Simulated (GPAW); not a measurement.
# Near-edge structure at the Ti K edge of rock-salt (TiN)₁₋ₓ(TiC)ₓ at x = 0.875, part 2 of 3

Aim: the Ti K edge in rock-salt (TiN)₁₋ₓ(TiC)ₓ at x = 0.875, one member of a composition series.

GPAW 26.7.0; X-ray absorption from dipole matrix elements to empty bands, plane-wave PAW LDA.

So far. Step 3 (Ground state of the crystal): The mesh shows no gap, so the system is treated as a metal and the core electron is put at the Fermi level (neutral cell).

### Step 5. Spectrum with XCH, Ti atom 1

The holes are 6.1 Å apart. In GPAW the data set carries the hole's charge, so charge=0 means a charged cell and charge=-1 a neutral one. The excited electron is kept in the cell, where it fills the lowest empty states and screens the hole. After the field has converged, empty bands are computed with the density fixed and the dipole matrix elements are summed.

The absorber has 4 C at 2.16 Å, 1 N at 2.16 Å and 1 C at 2.16 Å (octahedral).

Contents of xas.py:

```python
import numpy as np
from ase import Atoms
from ase.parallel import parprint, paropen
from gpaw import GPAW, PW, FermiDirac, Mixer, MixerDif, setup_paths
from gpaw.test import gen
setup_paths.insert(0, '.')
gen('Ti', name='fch1s', xcname='LDA', corehole=(1, 0, 1), write_xml=True)
from gpaw.mpi import world
world.barrier()

atoms = Atoms('TiCTiNTiCTiCTiCTiCTiCTiC',
    cell=[[0, 4.317, 4.317],
     [4.317, 0, 4.317],
     [4.317, 4.317, 0]],
    scaled_positions=[[0.9991863, 0.9998353, 0.999471],
     [0.7489075, 0.2496377, 0.249391],
     [0.998887, 0.9997678, 0.4997393],
     [0.748748, 0.2497268, 0.7494618],
     [0.9986474, 0.499805, 0.9994221],
     [0.7488679, 0.7496261, 0.2494382],
     [0.998635, 0.4993404, 0.4996603],
     [0.7490022, 0.7496951, 0.7494833],
     [0.4993856, 0.9998954, 0.9995477],
     [0.2487416, 0.2497578, 0.2492797],
     [0.498766, 0.9997112, 0.4997993],
     [0.2487464, 0.2498655, 0.7497026],
     [0.4989921, 0.4997135, 0.9994645],
     [0.248958, 0.7498139, 0.2492164],
     [0.49864, 0.4996313, 0.4994102],
     [0.2486004, 0.7494459, 0.7495008]],
    pbc=True)
atoms.calc = calc = GPAW(legacy_gpaw=True, mode=PW(500, force_complex_dtype=True), xc='LDA', setups={0: 'fch1s'},
    kpts={'size': (5, 5, 5), 'gamma': True}, occupations=FermiDirac(0.1),
    charge=-1, mixer=Mixer(0.1, 5, 50), maxiter=150,
    convergence={'density': 0.0001, 'eigenstates': 1e-6}, txt='scf.txt')
energy = atoms.get_potential_energy() + calc.get_reference_energy()
ef = calc.get_fermi_level()
out = dict(energy=energy, fermi=ef, forces=atoms.get_forces().tolist())
parprint(f'all-electron energy {energy:.4f} eV, Fermi level {ef:.4f} eV')
ev = np.array([[calc.get_eigenvalues(k, s) for k in range(len(calc.get_ibz_k_points()))] for s in range(calc.get_number_of_spins())])
out['homo'], out['lumo'], out['counts'] = ev[ev < ef].max(), ev[ev > ef].min(), sorted(set((ev < ef).sum((0, 2)).tolist()))
out['filled'] = (ev[:, 0] < ef).sum(1).tolist()

from ase.units import Ha
from gpaw.xas import dipole_matrix_elements
nb = int(calc.get_number_of_electrons() / 2) + 124
top, nb = nb, nb + 8 + nb // 12
nscf = calc.fixed_density(kpts={'size': (6, 6, 6), 'gamma': True}, nbands=nb,
    convergence={'bands': top, 'eigenstates': 5e-3}, maxiter=60, txt='nscf.txt')
cell = atoms.cell.array
ops = [cell.T @ U.T @ np.linalg.inv(cell.T) for U in nscf.wfs.kd.symmetry.op_scc]
E = np.arange(-6, 30, 0.1)
fwhm = np.interp(E, [4, 25], [0.94, 3.5])
Y, X, zero, highest = 0, 0, 1e9, 1e9
for spin in range(nscf.get_number_of_spins()):
    wfs = nscf.wfs
    mine = wfs.bd.get_slice()  # this rank's bands
    A = dipole_matrix_elements(wfs.setups[0])
    eps = np.zeros((wfs.kd.nibzkpts, nb))
    d = np.zeros((3, A.shape[1], wfs.kd.nibzkpts, nb), complex)
    for kpt in wfs.kpt_u:
        if kpt.s == spin and 0 in kpt.P_ani:
            eps[kpt.k, mine] = kpt.eps_n * Ha
            d[:, :, kpt.k, mine] = (kpt.weight * wfs.nspins / 2) ** 0.5 * np.inner(A, kpt.P_ani[0])
    world.sum(eps)
    world.sum(d)
    T = np.einsum('amkn,bmkn->abkn', d, d.conj()).real
    T = sum(np.einsum('ai,ijkn,bj->abkn', R, T, R) for R in ops) / len(ops)
    empty = eps > ef
    zero, highest = min(zero, eps[empty].min()), min(highest, eps[:, top - 1].min())
    lines = [(eps, T, empty)] if spin == 0 else lines + [(eps, T, empty)]
for eps, T, empty in lines:
    f = np.einsum('aakn->akn', T).reshape(3, -1)
    x = eps.ravel() - zero
    w = np.interp(x, E, fwhm) / 2.35482
    g = np.exp(-0.5 * ((E[:, None] - x) / w) ** 2) / (w * (2 * np.pi) ** 0.5)
    Y = Y + (f * empty.ravel()) @ g.T
    X = X + (f * ~empty.ravel()) @ g.T
out.update(E=E.round(2).tolist(), xas=Y.tolist(), xes=X.tolist(), zero=zero, valid=highest - zero, nk=len(eps), nb=nb)
for i in range(0, len(E), 10):
    parprint(f'{E[i]:7.2f}', *(f'{v:10.3e}' for v in Y[:, i]))
import json
with paropen('out.json', 'w') as f:
    json.dump(out, f)
```

Run with:

```sh
OMP_NUM_THREADS=1 mpirun -n 4 gpaw python xas.py
```

Numbers of over 12 decimals in the logs are rounded to 6 here.

The program printed:

```text
Input parameters:
  charge: -1
  convergence: {density: 0.0001,
                eigenstates: 1e-06}
  kpts: {gamma: True,
         size: (5, 5, 5)}
  maxiter: 150
  mixer: {backend: pulay,
          beta: 0.1,
          method: separate,
          nmaxold: 5,
          weight: 50}
  mode: {ecut: 500.0,
         force_complex_dtype: True,
         name: pw}
  occupations: {fixmagmom: False,
                name: fermi-dirac,
                width: 0.1}
  setups: {0: fch1s}

Initialize ...

[... PAW data sets ...]

Reference energy: -189011.745341  # eV

Spin-paired calculation

[... convergence settings ...]
Symmetries present (total): 1
  [... symmetry matrices ...]

125 k-points: 5 x 5 x 5 Monkhorst-Pack grid
63 k-points in the irreducible part of the Brillouin zone
       k-points in crystal coordinates                weights
   0:     0.00000000    0.00000000    0.00000000          1/125
   1:     0.00000000    0.00000000    0.20000000          2/125
   2:     0.00000000    0.00000000    0.40000000          2/125
   3:     0.00000000    0.20000000   -0.40000000          2/125
   4:     0.00000000    0.20000000   -0.20000000          2/125
   5:     0.00000000    0.20000000    0.00000000          2/125
   6:     0.00000000    0.20000000    0.20000000          2/125
   7:     0.00000000    0.20000000    0.40000000          2/125
   8:     0.00000000    0.40000000   -0.40000000          2/125
   9:     0.00000000    0.40000000   -0.20000000          2/125
          ...
  62:     0.40000000    0.40000000    0.40000000          2/125

Wave functions: Plane wave expansion
  Cutoff energy: 500.000 eV
  Number of coefficients (min, max): 4015, 4098
  Pulay-stress correction: 0.000000 eV/Ang^3 (de/decut=0.000000)
  Using FFTW library
  Wavefunction extrapolation:
    Improved wavefunction reuse through dual PAW basis

Occupation numbers: Fermi-Dirac:
  width: 0.1000  # eV

Eigensolver
   Davidson(niter=2)

Densities:
  Coarse grid: 32*32*32 grid
  Fine grid: 64*64*64 grid
  Total Charge: 0.000000

Density mixing:
  Method: separate
  Backend: pulay
  Linear mixing parameter: 0.1
  old densities: 5
  Width of damping distribution: 1.1
  Damping of long wavelength oscillations: 50

[... Hamiltonian set-up ...]
Number of atoms: 16
Number of atomic orbitals: 136
Number of bands in calculation: 82
Number of valence electrons: 130
Bands to converge: occupied

... initialized

Initializing position-dependent things.

Density initialized from atomic densities
Creating initial wave functions:
  82 bands from LCAO basis set

                           Ti
                    Ti
                      Ti

               Ti   C     Ti
              C    Ti
               N    Ti
        C     Ti   C

            C
              C
       C

Atomic positions and initial magnetic moments

Positions:
   0 Ti     8.631005    8.628204    8.629776    ( 0.0000,  0.0000,  0.0000)
   1 C      2.154307    4.309655    4.310720    ( 0.0000,  0.0000,  0.0000)
   2 Ti     6.473372    6.469570    8.628193    ( 0.0000,  0.0000,  0.0000)
   3 N      4.313497    6.467772    4.310416    ( 0.0000,  0.0000,  0.0000)
   4 Ti     6.472163    8.625666    6.468819    ( 0.0000,  0.0000,  0.0000)
   5 C      4.312961    4.309687    6.468999    ( 0.0000,  0.0000,  0.0000)
   6 Ti     4.312686    6.468141    6.466760    ( 0.0000,  0.0000,  0.0000)
[...]
13 C      4.312814    2.150619    4.311698    ( 0.0000,  0.0000,  0.0000)
  14 Ti     4.312862    4.308583    4.309537    ( 0.0000,  0.0000,  0.0000)
  15 C      6.470953    4.308803    4.308566    ( 0.0000,  0.0000,  0.0000)

Unit cell:
           periodic     x           y           z      points  spacing
  1. axis:    yes    0.000000    4.317000    4.317000    32     0.1558
  2. axis:    yes    4.317000    0.000000    4.317000    32     0.1558
  3. axis:    yes    4.317000    4.317000    0.000000    32     0.1558

  Lengths:   6.105160   6.105160   6.105160
  Angles:   60.000000  60.000000  60.000000

Effective grid spacing dv^(1/3) = 0.1700

iter:   1  -195.243427
iter:   2  -176.610552   -0.16  -0.92
iter:   3  -172.150953   -0.39  -1.02
iter:   4  -168.056840   +0.19  -1.12
iter:   5  -170.223375   +0.01  -1.49
iter:   6  -172.793144   -0.26  -1.61
iter:   7  -172.370574   -0.55  -1.47
iter:   8  -169.438866   -0.84  -1.41
iter:   9  -168.350090   -1.11  -1.57
iter:  10  -168.166865   -1.06  -1.84
iter:  11  -168.210634   -1.29  -2.07
iter:  12  -168.208987c  -1.74  -2.34
iter:  13  -168.204548c  -2.72  -2.65
iter:  14  -168.204519c  -3.40  -2.99
iter:  15  -168.204922c  -3.36  -3.12
iter:  16  -168.204510c  -4.05  -3.42
iter:  17  -168.204419c  -4.64  -3.75
iter:  18  -168.204325c  -4.99  -3.84
iter:  19  -168.204344c  -5.48  -4.05c
iter:  20  -168.204362c  -5.79  -4.11c
iter:  21  -168.204337c  -6.05c -4.14c

Converged after 21 iterations.

Dipole moment: (0.321677, 0.799680, 0.609600) |e|*Ang

Energy contributions relative to reference atoms: (reference = -189011.745341)

Kinetic:       +122.436992
Potential:     -133.429135
External:        +0.000000
XC:            -156.809608
Entropy (-ST):   -0.151234
Local:           -0.326969
SIC:             +0.000000
--------------------------
Free energy:   -168.279954
Extrapolated:  -168.204337

Showing only first 2 kpts
 Kpt  Band  Eigenvalues  Occupancy
  0    63      9.94954    1.94854
  0    64     10.34436    0.84423
  0    65     10.36346    0.75268
  0    66     10.36385    0.75087

  1    63      9.81791    1.98594
  1    64      9.84805    1.98104
  1    65     10.09610    1.79477
[...]
Fermi level: 10.31295

No gap
No difference between direct/indirect transitions

Forces in eV/Ang:
  0 Ti   -0.00177    0.44097   -0.02194
  1 C    -0.47107    0.01375   -0.00761
  2 Ti    0.05358   -0.04538   -0.00659
  3 N     0.00124    0.21329    0.01136
  4 Ti   -0.00113    0.02069    0.00754
  5 C     0.02000    0.02015    0.48037
  6 Ti    0.00889   -0.03730   -0.05143
[...]
13 C     0.01087   -0.51238   -0.01226
 14 Ti    0.00966   -0.03921    0.01463
 15 C     0.49587    0.02891    0.04062
Scalar-relativistic atomic LDA calculation for Ti (Titanium, Z=22)
Core hole in 1s state (1s occupation: 1.0)
600 radial gridpoints.
|------------------------------------------------|
|------------------------------------------------|
[... the atom generator's iteration count ...]

Energy contributions:
-------------------------
Kinetic:     +672.671614
XC:           -34.028348
Potential:  -1307.172598
-------------------------
Total:       -668.529332

state      eigenvalue         ekin         rmax
-----------------------------------------------
1s^1.0 :  -187.828620   240.500426        0.045
2s^2.0 :   -22.002726    43.832967        0.262
2p^6.0 :   -18.989232    43.629197        0.209
3s^2.0 :    -2.983269     9.467322        0.829
3p^6.0 :    -2.108060     8.391345        0.840
3d^2.0 :    -0.666650     5.344221        0.850
4s^2.0 :    -0.460559     1.379460        2.509
4p^0.0 :    -0.300118     0.992184        2.957
-----------------------------------------------
(units: Bohr and Hartree)

Generating PAW setup
Kinetic energy of the core from tauc = 593.006444694578
Cutoffs:
rc(s)=2.400
rc(p)=2.000
rc(d)=2.000
rc(vbar)=1.800
rc(comp)=2.300
rc(nct)=2.400

Kinetic energy of the core states: 589.941539
Charge: 1.0
Core electrons: 9.0
Valence electrons: 12.0
Pseudo-core charge: 0.000000
Shape function alpha=1.890
Pseudo-electron charge 5.350237
state    eigenvalue         norm
--------------------------------
3s(2) :    -2.983269     0.223229
4s(2) :    -0.460559     1.020774
3p(6) :    -2.108060     0.336604
4p(0) :    -0.300118     0.967107
3d(2) :    -0.666650     0.421304
*d    :     0.333350
--------------------------------

Diagonalizing with gridspacing h=0.050

state   all-electron     PAW
-------------------------------
3s:      -2.983269    -2.983558
3p:      -2.108060    -2.108705
3d:      -0.666650    -0.667242
*f:                   -0.026873
-------------------------------
all-electron energy -189179.9497 eV, Fermi level 10.3130 eV
[...]
27.00  4.798e-07  4.849e-07  4.798e-07
  28.00  5.852e-07  5.691e-07  5.852e-07
  29.00  6.405e-07  6.044e-07  6.405e-07
```

Wall time 11 min (4 MPI ranks of Arm Neoverse V1, shared host); peak memory 1.2 GiB; 45 min of CPU time.

The Ti K spectrum, Ti atom 1, excited-electron core hole (neutral cell) (energy from the lowest empty level; intensity scaled to a mean of 1 over the first 20 eV):

| E (eV) | isotropic | ε ∥ x | ε ∥ y |
| --- | --- | --- | --- |
| -2.0 | 0.00 | 0.00 | 0.00 |
| -1.0 | 0.00 | 0.00 | 0.00 |
| 0.0 | 0.11 | 0.14 | 0.05 |
| 1.0 | 0.10 | 0.13 | 0.06 |
| 2.0 | 0.15 | 0.17 | 0.11 |
| 3.0 | 0.34 | 0.38 | 0.25 |
| 4.0 | 0.29 | 0.32 | 0.25 |
| 5.0 | 0.50 | 0.47 | 0.56 |
| 6.0 | 0.47 | 0.47 | 0.48 |
| 7.0 | 0.18 | 0.18 | 0.17 |
| 8.0 | 0.14 | 0.10 | 0.23 |
| 9.0 | 0.40 | 0.33 | 0.54 |
| 10.0 | 0.79 | 0.72 | 0.93 |
| 11.0 | 1.05 | 1.05 | 1.05 |
| 12.0 | 1.13 | 1.09 | 1.20 |
| 13.0 | 1.48 | 1.39 | 1.67 |
| 14.0 | 1.87 | 1.84 | 1.95 |
| 15.0 | 1.81 | 1.81 | 1.79 |
| 16.0 | 1.94 | 1.91 | 2.02 |
| 17.0 | 2.31 | 2.24 | 2.46 |
| 18.0 | 2.32 | 2.28 | 2.39 |
| 19.0 | 1.87 | 1.89 | 1.82 |
| 20.0 | 1.46 | 1.50 | 1.38 |
| 21.0 | 1.25 | 1.28 | 1.19 |
| 22.0 | 1.09 | 1.10 | 1.07 |
| 23.0 | 0.94 | 0.94 | 0.95 |
| 24.0 | 0.86 | 0.85 | 0.88 |
| 25.0 | 0.85 | 0.84 | 0.87 |
| 26.0 | 0.93 | 0.91 | 0.95 |
| 27.0 | 1.12 | 1.12 | 1.13 |
| 28.0 | 1.35 | 1.36 | 1.32 |
| 29.0 | 1.46 | 1.49 | 1.40 |

Main maxima below 29 eV (height): 3.4 eV (0.39), 5.3 eV (0.52), 14.2 eV (1.88) and 17.5 eV (2.39). A K edge sees empty p states. The first eV above the zero hold little dipole weight, as the lowest empty bands are of d character; the main edge, of 4p character, rises through 0.6 near 10 eV above the zero.

The total-energy difference is 4970.11 eV. One term is added: -22.68 eV, since the hole is spin-paired here and a spin-polarised one costs that much less in the free atom (computed apart). The photon energy is then 4947.43 eV. The tabulated edge of the element is 4966 eV. The functional leaves an error in such absolute values: in the free atom LDA prices this hole 13.2 eV below PBE (computed apart), and PBE is itself good to a few eV.

### Step 6. Cell without a hole, the energy reference

The absorbing element, whose data set is made anew, changes for the next run, so it gets a reference energy of its own.

Contents of scf.py:

```python
import numpy as np
from ase import Atoms
from ase.parallel import parprint, paropen
from gpaw import GPAW, PW, FermiDirac, Mixer, MixerDif, setup_paths
from gpaw.test import gen
setup_paths.insert(0, '.')
gen('N', name='nch1s', xcname='LDA', corehole=(1, 0, 0), write_xml=True)
from gpaw.mpi import world
world.barrier()

atoms = Atoms('TiCTiNTiCTiCTiCTiCTiCTiC',
    cell=[[0, 4.317, 4.317],
     [4.317, 0, 4.317],
     [4.317, 4.317, 0]],
    scaled_positions=[[0.9991863, 0.9998353, 0.999471],
     [0.7489075, 0.2496377, 0.249391],
     [0.998887, 0.9997678, 0.4997393],
     [0.748748, 0.2497268, 0.7494618],
     [0.9986474, 0.499805, 0.9994221],
     [0.7488679, 0.7496261, 0.2494382],
     [0.998635, 0.4993404, 0.4996603],
     [0.7490022, 0.7496951, 0.7494833],
     [0.4993856, 0.9998954, 0.9995477],
     [0.2487416, 0.2497578, 0.2492797],
     [0.498766, 0.9997112, 0.4997993],
     [0.2487464, 0.2498655, 0.7497026],
     [0.4989921, 0.4997135, 0.9994645],
     [0.248958, 0.7498139, 0.2492164],
     [0.49864, 0.4996313, 0.4994102],
     [0.2486004, 0.7494459, 0.7495008]],
    pbc=True)
atoms.calc = calc = GPAW(legacy_gpaw=True, mode=PW(500, force_complex_dtype=True), xc='LDA', setups={3: 'nch1s'},
    kpts={'size': (5, 5, 5), 'gamma': True}, occupations=FermiDirac(0.1),
    charge=0, mixer=Mixer(0.1, 5, 50), maxiter=150,
    convergence={'density': 0.0001, 'eigenstates': 1e-6}, txt='scf.txt')
energy = atoms.get_potential_energy() + calc.get_reference_energy()
ef = calc.get_fermi_level()
out = dict(energy=energy, fermi=ef, forces=atoms.get_forces().tolist())
parprint(f'all-electron energy {energy:.4f} eV, Fermi level {ef:.4f} eV')
ev = np.array([[calc.get_eigenvalues(k, s) for k in range(len(calc.get_ibz_k_points()))] for s in range(calc.get_number_of_spins())])
out['homo'], out['lumo'], out['counts'] = ev[ev < ef].max(), ev[ev > ef].min(), sorted(set((ev < ef).sum((0, 2)).tolist()))
out['filled'] = (ev[:, 0] < ef).sum(1).tolist()
import json
with paropen('out.json', 'w') as f:
    json.dump(out, f)
```

Run with:

```sh
OMP_NUM_THREADS=1 mpirun -n 4 gpaw python scf.py
```

The program printed:

```text
Input parameters:
  convergence: {density: 0.0001,
                eigenstates: 1e-06}
  kpts: {gamma: True,
         size: (5, 5, 5)}
  maxiter: 150
  mixer: {backend: pulay,
          beta: 0.1,
          method: separate,
          nmaxold: 5,
          weight: 50}
  mode: {ecut: 500.0,
         force_complex_dtype: True,
         name: pw}
  occupations: {fixmagmom: False,
                name: fermi-dirac,
[...]
2s(2) :    -0.676924     1.071713
*s    :     0.323076
2p(3) :    -0.265967     0.952074
*p    :     0.734033
*d    :     0.000000
--------------------------------

Diagonalizing with gridspacing h=0.050

state   all-electron     PAW
-------------------------------
2s:      -0.676924    -0.677975
2p:      -0.265967    -0.268121
*d:                    0.048644
*f:                    0.076426
-------------------------------
all-electron energy -194150.0555 eV, Fermi level 10.2417 eV
[key lines of the parts left out:]
Converged after 20 iterations.
Dipole moment: (0.324705, 0.810982, 0.613917) |e|*Ang
Free energy:   -156.020935
Fermi level: 10.24171
```

The job ended after 3.5 min (4 MPI ranks; peak memory 0.47 GiB; 14 min of CPU time).

Reference energy: -194150.055 eV with the cores included.

(Part 2 of 3 ends here.)

[Banner, clock and machine lines of the logs are left out without a mark of their own.]

[Logs are printed without paths, hosts, clocks, repeated set-up lines and the standing remarks that a program may print on its own settings, such as how far it seeks lower states.]

[Hosts, paths, dates, database ids (printed as entryN), source tags and the programs' standing remarks are cut or masked in the printed files.]

[Lists of maxima count a maximum above −3 eV only where it reaches 4 % of the highest in the window and stands out from its surroundings by 2 % of it (1.5 % where it reaches 55 %); shoulders and weaker maxima are passed over, and of the rest the first, up to two pre-edge ones and the few strongest are named.]
